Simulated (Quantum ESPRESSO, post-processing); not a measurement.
# SrTiO3 (cubic perovskite type): gap and tunnelling decay against the lattice constant, part 4 of 4

Wanted: energy, gap and decay constants of SrTiO3 (cubic perovskite type) over a range of lattice constants.

Quantum ESPRESSO 7.5; plane-wave DFT, PBE, GBRV ultrasoft pseudopotentials.

So far. Step 6 (SCF with pw.x, a = 4.021 Å): The run needed 11 iterations to bring the estimated error under 1e-09 Ry.

## 9. Complex band structure, a = 4.142 Å

Level of this step: complex band structure by pwcond; plane-wave DFT, PBE, GBRV ultrasoft pseudopotentials (Quantum ESPRESSO).

Contents of a3.cbs.in:

```
&inputcond
  outdir = './out'
  prefixl = 'a3.scf'
  band_file = 'a3.cbs'
  ikind = 0
  ewind = 4.0
  epsproj = 1e-05
  nz1 = 7
  energy0 = 6.5
  denergy = -0.25
/
3
  0.00000000 0.00000000 1.00000000
  0.50000000 0.00000000 1.00000000
  0.50000000 0.50000000 1.00000000
31
```

The run is started by

```console
> OMP_NUM_THREADS=1 mpirun -n 2 pwcond.x -in a3.cbs.in > a3.cbs.out
```

Log:

```text
[banner, memory and clock lines left out]
Program PWCOND v.7.5 starts
[citation notice left out]

[...]
./out/a3.scf.save/

[...]
negative rho (up, down):  6.715E-02 0.000E+00
     Reading collected, re-writing distributed wavefunctions

===== INPUT FILE containing the left lead =====

     GEOMETRY:

     lattice parameter (alat)  =       7.8272  a.u.
     the volume                =     479.5423 (a.u.)^3
     the cross section         =      61.2658 (a.u.)^2
     l of the unit cell        =       1.0000 (alat)
[...]
Right moving states:
   k1(2pi/a)   k2(2pi/a)   E-Ef (eV)
   0.1978193  -0.0000000  -0.7500000
   0.1978193  -0.0000000  -0.7500000
 Left moving states:
   k1(2pi/a)   k2(2pi/a)   E-Ef (eV)
  -0.1978193  -0.0000000  -0.7500000
  -0.1978193  -0.0000000  -0.7500000

---  E-Ef =   -1.0000000  k =    0.5000000   0.5000000
---  ie =         31  ik =          3
 Nchannels of the left tip =            2
 Right moving states:
   k1(2pi/a)   k2(2pi/a)   E-Ef (eV)
   0.1376455  -0.0000000  -1.0000000
   0.1376455  -0.0000000  -1.0000000
 Left moving states:
   k1(2pi/a)   k2(2pi/a)   E-Ef (eV)
  -0.1376455  -0.0000000  -1.0000000
  -0.1376455  -0.0000000  -1.0000000

[...]
```

It took 85 s on 2 MPI ranks of Intel Xeon 6975P-C (Granite Rapids), shared host; peak memory 0.19 GiB.

Read from the output:

| Property | Result |
| --- | --- |
| peak of the smallest κ at the zone centre | 0.233 Å⁻¹ |
| energy of the peak at the zone centre | 0.75 eV |
| peak of the smallest κ at (1/2, 0) | 0.273 Å⁻¹ |
| peak of the smallest κ at (1/2, 1/2) | 0.317 Å⁻¹ |

K across = (0, 0) in the cell's reciprocal vectors; values within 0.0025 1/Å of each other count once, columns are sorted by size at each energy, a dash where no further value was kept. The Im kz of the slowest decaying states by energy, zero at the highest filled level of the SCF mesh:

```
energy (eV)  decay 1 (Å⁻¹)  decay 2 (Å⁻¹)  decay 3 (Å⁻¹)
      -1.00          0.472          0.587          0.907
      -0.75          0.179          0.221          0.287
      -0.25          0.108          0.183           0.39
       0.00          0.163          0.238          0.432
       0.50          0.218          0.258          0.482
       0.75          0.233          0.246          0.497
       1.25          0.172          0.246          0.514
       1.50          0.064          0.247          0.282
       1.75          0.243          0.439          0.499
       2.25           0.22          0.472          0.509
       2.50            0.2          0.454          0.501
       3.00          0.098          0.118          0.412
       3.25          0.236          0.385          0.464
       3.75          0.322          0.369          0.419
       4.00          0.283          0.392          0.414
       4.25          0.237          0.359          0.405
       4.75          0.083          0.265          0.289
       5.00          0.128           0.19          0.203
       5.50          0.323          0.576          0.622
       5.75           0.38          0.592          0.598
       6.25          0.469          0.537           0.62
       6.50          0.499          0.506          0.632
```

## 10. SCF with pw.x, a = 4.263 Å

Contents of a4.scf.in:

```
&control
  prefix = 'a4.scf'
  outdir = './out'
  pseudo_dir = './pseudo'
  calculation = 'scf'
  tprnfor = .true.
/
&system
  ibrav = 0
  nat = 5
  ntyp = 3
  ecutwfc = 40
  ecutrho = 200
  occupations = 'fixed'
  nbnd = 24
/
&electrons
  conv_thr = 1e-09
  mixing_beta = 0.6
  electron_maxstep = 120
/
ATOMIC_SPECIES
  Sr  87.6200  sr_pbe_v1.uspp.F.UPF
  O   15.9990  o_pbe_v1.2.uspp.F.UPF
  Ti  47.8670  ti_pbe_v1.4.uspp.F.UPF
CELL_PARAMETERS angstrom
  4.26300000000000 0.00000000000000 0.00000000000000
  0.00000000000000 4.26300000000000 0.00000000000000
  0.00000000000000 0.00000000000000 4.26300000000000
ATOMIC_POSITIONS crystal
  Sr  0.000000000000 0.000000000000 0.000000000000
  O   0.500000000000 0.500000000000 0.000000000000
  Ti  0.500000000000 0.500000000000 0.500000000000
  O   0.500000000000 0.000000000000 0.500000000000
  O   0.000000000000 0.500000000000 0.500000000000
K_POINTS automatic
  6 6 6 0 0 0
```

The run is started by

```console
> OMP_NUM_THREADS=1 mpirun -n 2 pw.x -nk 2 -in a4.scf.in > a4.scf.out
```

Log:

```text
[banner, memory and clock lines left out]
Program PWSCF v.7.5 starts
[...]
Message from routine setup:
[...]
number of electrons       =        40.00
     number of Kohn-Sham states=           24
     kinetic-energy cutoff     =      40.0000  Ry
     charge density cutoff     =     200.0000  Ry
[...]
number of k points=    20
[...]
Dense  grid:    24885 G-vectors     FFT dimensions: (  40,  40,  40)
[...]
negative rho (up, down):  6.481E-02 0.000E+00
     Starting wfcs are   35 randomized atomic wfcs
[...]
negative rho (up, down):  6.363E-02 0.000E+00
[...]
estimated scf accuracy    <       1.06845562 Ry
[...]
negative rho (up, down):  6.329E-02 0.000E+00
[...]
estimated scf accuracy    <      25.14778723 Ry
[...]
negative rho (up, down):  6.442E-02 0.000E+00
[...]
estimated scf accuracy    <       0.32979952 Ry
[...]
negative rho (up, down):  6.534E-02 0.000E+00
[...]
estimated scf accuracy    <       0.17291215 Ry
[...]
negative rho (up, down):  6.564E-02 0.000E+00
[...]
estimated scf accuracy    <       0.04675753 Ry
[...]
negative rho (up, down):  6.564E-02 0.000E+00
[...]
estimated scf accuracy    <       0.00328156 Ry
[...]
negative rho (up, down):  6.569E-02 0.000E+00
[...]
estimated scf accuracy    <       0.00033852 Ry
[...]
negative rho (up, down):  6.569E-02 0.000E+00
[...]
estimated scf accuracy    <       0.00035080 Ry
[...]
negative rho (up, down):  6.569E-02 0.000E+00
[...]
estimated scf accuracy    <       0.00002326 Ry
[...]
negative rho (up, down):  6.570E-02 0.000E+00
[...]
estimated scf accuracy    <       0.00000154 Ry
[...]
negative rho (up, down):  6.570E-02 0.000E+00
[...]
estimated scf accuracy    <       0.00000028 Ry
[...]
negative rho (up, down):  6.570E-02 0.000E+00
[...]
estimated scf accuracy    <       0.00000003 Ry
[...]
negative rho (up, down):  6.570E-02 0.000E+00
[...]
estimated scf accuracy    <          4.5E-09 Ry
[...]
negative rho (up, down):  6.570E-02 0.000E+00
[...]
highest occupied, lowest unoccupied level (ev):     6.7838    8.1413
!    total energy              =    -286.90283309 Ry
     estimated scf accuracy    <          2.7E-10 Ry
[...]
one-electron contribution =    -103.04171824 Ry
     hartree contribution      =      68.56992462 Ry
     xc contribution           =     -57.77022902 Ry
     ewald contribution        =    -194.66081045 Ry
     convergence has been achieved in  14 iterations
     negative rho (up, down):  6.570E-02 0.000E+00
[...]
Total force =     0.000000     Total SCF correction =     0.000000
[...]
```

The job ended after 9.5 s (2 MPI ranks; peak memory 0.21 GiB).

This step gave:

- free energy: -3903.5119 eV
- valence top, on the run's zero: 6.784 eV
- conduction bottom, on the run's zero: 8.141 eV
- gap by band count: 1.358 eV

## 11. Complex band structure, a = 4.263 Å

a4.cbs.in, as its differences from the input of step 9:

```diff
@@ -2,4 +2,4 @@
   outdir = './out'
-  prefixl = 'a3.scf'
-  band_file = 'a3.cbs'
+  prefixl = 'a4.scf'
+  band_file = 'a4.cbs'
   ikind = 0
```

The run is started by

```console
> OMP_NUM_THREADS=1 mpirun -n 2 pwcond.x -in a4.cbs.in > a4.cbs.out
```

Log:

```text
[banner, memory and clock lines left out]
Program PWCOND v.7.5 starts
[citation notice left out]

[...]
./out/a4.scf.save/

[...]
negative rho (up, down):  6.570E-02 0.000E+00
     Reading collected, re-writing distributed wavefunctions

===== INPUT FILE containing the left lead =====

     GEOMETRY:

     lattice parameter (alat)  =       8.0559  a.u.
     the volume                =     522.8085 (a.u.)^3
     the cross section         =      64.8976 (a.u.)^2
     l of the unit cell        =       1.0000 (alat)
[...]
Right moving states:
   k1(2pi/a)   k2(2pi/a)   E-Ef (eV)
   0.1787185  -0.0000000  -0.7500000
   0.1787185  -0.0000000  -0.7500000
 Left moving states:
   k1(2pi/a)   k2(2pi/a)   E-Ef (eV)
  -0.1787184  -0.0000000  -0.7500000
  -0.1787184  -0.0000000  -0.7500000

---  E-Ef =   -1.0000000  k =    0.5000000   0.5000000
---  ie =         31  ik =          3
 Nchannels of the left tip =            2
 Right moving states:
   k1(2pi/a)   k2(2pi/a)   E-Ef (eV)
   0.1136692  -0.0000000  -1.0000000
   0.1136692  -0.0000000  -1.0000000
 Left moving states:
   k1(2pi/a)   k2(2pi/a)   E-Ef (eV)
  -0.1136692  -0.0000000  -1.0000000
  -0.1136692  -0.0000000  -1.0000000

[...]
```

Wall time 94 s (2 MPI ranks); peak memory 0.19 GiB.

This step gave:

* peak of the smallest κ at the zone centre: 0.226 Å⁻¹
* peak of the smallest κ at (1/2, 0): 0.258 Å⁻¹
* peak of the smallest κ at (1/2, 1/2): 0.304 Å⁻¹

K across = (0, 0) in the cell's reciprocal vectors; values within 0.0025 1/Å of each other count once, columns are sorted by size at each energy, a dash where no further value was kept. The Im kz of the slowest decaying states by energy, zero at the highest filled level of the SCF mesh:

```csv
energy (eV),decay 1 (Å⁻¹),decay 2 (Å⁻¹),decay 3 (Å⁻¹)
-1.00,0.459,0.627,0.91
-0.75,0.1,0.136,0.365
-0.25,0.11,0.183,0.38
0.00,0.163,0.235,0.428
0.50,0.214,0.25,0.485
0.75,0.226,0.232,0.502
1.25,0.115,0.232,0.484
1.50,0.228,0.377,0.48
1.75,0.217,0.465,0.523
2.25,0.171,0.428,0.513
2.50,0.123,0.404,0.502
3.00,0.289,0.345,0.484
3.25,0.309,0.357,0.465
3.75,0.218,0.418,0.451
4.00,0.152,0.388,0.436
4.25,0.062,0.351,0.388
4.75,0.241,0.257,0.316
5.00,0.14,0.145,0.38
5.50,0.476,0.601,0.622
5.75,0.516,0.571,0.636
6.25,0.125,0.495,0.586
6.50,0.132,0.221,0.444
```

## 12. The series side by side

Energy, gap and decay by lattice constant:

```
a (Å)  energy over the lowest (eV a cell)  gap on the mesh (eV)  slowest κ at mid-gap (1/Å)      at k across  peak of κ at the zone centre (1/Å)
3.780                               0.517                  2.07                       0.246  the zone centre                               0.248
3.901                               0.000                  1.89                       0.246  the zone centre                               0.249
4.021                               0.091                  1.71                       0.236  the zone centre                               0.237
4.142                               0.627                  1.53                       0.232  the zone centre                               0.233
4.263                               1.482                  1.36                       0.223  the zone centre                               0.226
```

## 13. By hand

Through 10 Å of barrier T ∝ exp(−2κd) is exp(−20 × 0.246) = 0.0073 at a = 3.780 Å and exp(−20 × 0.223) = 0.012 at 4.263 Å, interfaces aside.

## 14. Outcome

* lattice constant of least energy: 3.939 Å
* at a = 3.780 Å: gap, slowest decay at mid-gap: 2.07 eV, 0.246 1/Å
* at a = 3.901 Å: gap, slowest decay at mid-gap: 1.89 eV, 0.246 1/Å
* at a = 4.021 Å: gap, slowest decay at mid-gap: 1.71 eV, 0.236 1/Å
* at a = 4.142 Å: gap, slowest decay at mid-gap: 1.53 eV, 0.232 1/Å
* at a = 4.263 Å: gap, slowest decay at mid-gap: 1.36 eV, 0.223 1/Å

What this shows: At a = 3.901 Å, the point nearest the energy minimum, the gap is 1.89 eV and the slowest state decays with κ = 0.246 1/Å at mid-gap (PBE, GBRV ultrasoft). A third-order Birch-Murnaghan fit puts the least energy at a = 3.939 Å. As the lattice grows from 3.78 to 4.26 Å the gap falls (2.07 to 1.36 eV) and the slowest decay at mid-gap falls (0.246 to 0.223 1/Å). Of the three points across the current, the slowest decay belongs to the zone centre throughout. In a two-band model κ at mid-gap is 0.5123 √(m* E_g/4) with m* in electron masses; the values here ask for m* of 0.45 to 0.56, while κ/E_g runs from 0.119 to 0.164 1/(Å eV). κ at mid-gap is interpolated between grid points. Where the gap is indirect this mass is a fitting number, not a band mass. The cubic structure is imposed; its stability was not tested, and many such compounds tilt or take other structures. Only three points across the current were solved, and the gap is that of the SCF mesh. A semilocal gap is too small, and so are decay constants deep inside it. Spin-orbit coupling is left out; depending on the atoms that carry the levels of interest, it can split and shift them by tens to hundreds of meV.

[Logs are printed without paths, hosts, clocks, repeated set-up lines and the standing remarks that a program may print on its own settings, such as how far it seeks lower states.]

[Hosts, paths, dates, database ids (printed as entryN), source tags and the programs' standing remarks are cut or masked in the printed files.]

[Maps of the electrostatic potential energy from the unnamed code leave out the sawtooth potential of an applied field or a dipole correction, so their vacuum need not be flat; planar profiles and work functions include it.]
